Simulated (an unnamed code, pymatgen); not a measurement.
# An unknown phase: cell and symmetry from its lines

Radiation: neutrons of λ = 2.52 Å. One phase. Its formula is YAl2Fe3.

The pattern is calculated, not measured: kinematic powder neutron diffraction, constant wavelength, bound coherent scattering lengths of natural elements, Lorentz factor 1/(sin² θ cos θ), nuclear scattering alone (pymatgen; isotropic B of 1.35 Å² (Y), 1.62 Å² (Fe) and 1.64 Å² (Al)). Listed are lines of intensity 0.5 or more between 10° and 150°.

2θ in degrees (relative intensity): 33.199 (8.2), 37.024 (16), 50.569 (54), 59.315 (2.9), 69.691 (86), 72.020 (89), 78.842 (41), 81.636 (72), 88.264 (2.8), 98.199 (2.5), 107.228 (2.8), 110.135 (37), 117.348 (100), 117.974 (1.4), 132.120 (58), 144.546 (3.5)

Find the lattice, the cell and the symmetry.

The lines index on hexagonal axes, where 1/d² = 4(h² + hk + k²)/(3a²) + l²/c². Least squares over the listed lines gives 4/(3a²) = 0.051408 and 1/c² = 0.063498 Å⁻².

| 2θ (°) | 1/d² obs | hkl | 1/d² calc |
| --- | --- | --- | --- |
| 33.199 | 0.05141 | 100 | 0.05141 |
| 37.024 | 0.06350 | 001 | 0.06350 |
| 50.569 | 0.11491 | 101 | 0.11491 |
| 59.315 | 0.15422 | 110 | 0.15422 |
| 69.691 | 0.20563 | 200 | 0.20563 |
| 72.020 | 0.21772 | 111 | 0.21772 |
| 78.842 | 0.25399 | 002 | 0.25399 |
| 81.636 | 0.26913 | 201 | 0.26913 |
| 88.264 | 0.30540 | 102 | 0.30540 |
| 98.199 | 0.35986 | 210 | 0.35985 |
| 107.228 | 0.40822 | 112 | 0.40822 |
| 110.135 | 0.42335 | 211 | 0.42335 |
| 117.348 | 0.45962 | 202 | 0.45962 |
| 117.974 | 0.46267 | 300 | 0.46267 |
| 132.120 | 0.52617 | 301 | 0.52617 |
| 144.546 | 0.57149 | 003 | 0.57149 |

Cell: a = 5.0928 Å, c = 3.9684 Å; volume 89.1 Å³.

In the true structure no condition holds for general hkl: the lattice is primitive. The space group sets no further condition on zones or rows. Absences alone leave P3, P-3, P312, P321, P3m1, P31m, P-31m, P-3m1, P6, P-6, P6/m, P622, P6mm, P-6m2, P-62m and P6/mmm; intensities must choose among them.

In the model, 1 formula unit of YAl2Fe3 fills the cell, 14.9 Å³ a site, density 5.78 g/cm³.

Structure used (YAl2Fe3, P6/mmm (no. 191)):

| site | atom | x | y | z |
| --- | --- | --- | --- | --- |
| 1a | Y | 0 | 0 | 0 |
| 3g | Fe | 0 | 1/2 | 1/2 |
| 2c | Al | 2/3 | 1/3 | 0 |

A made-up structure: cell and coordinates come from a PBEsol relaxation of a made-up starting structure.

Wall times of the underlying runs (YAl2Fe3), all on 4 threads of AMD EPYC 7B13 (Zen 3), shared host:

| program | run | level | atoms | k-mesh | cutoff | wall time |
| --- | --- | --- | --- | --- | --- | --- |
| pymatgen | neutron powder pattern | – | – | – | – | 1.5 s |
| unnamed code | cell relaxation | PBEsol, spin-polarised | 6 | 6×6×7 | 420 eV | 18 s |

[A formula made up here can match a known compound.]
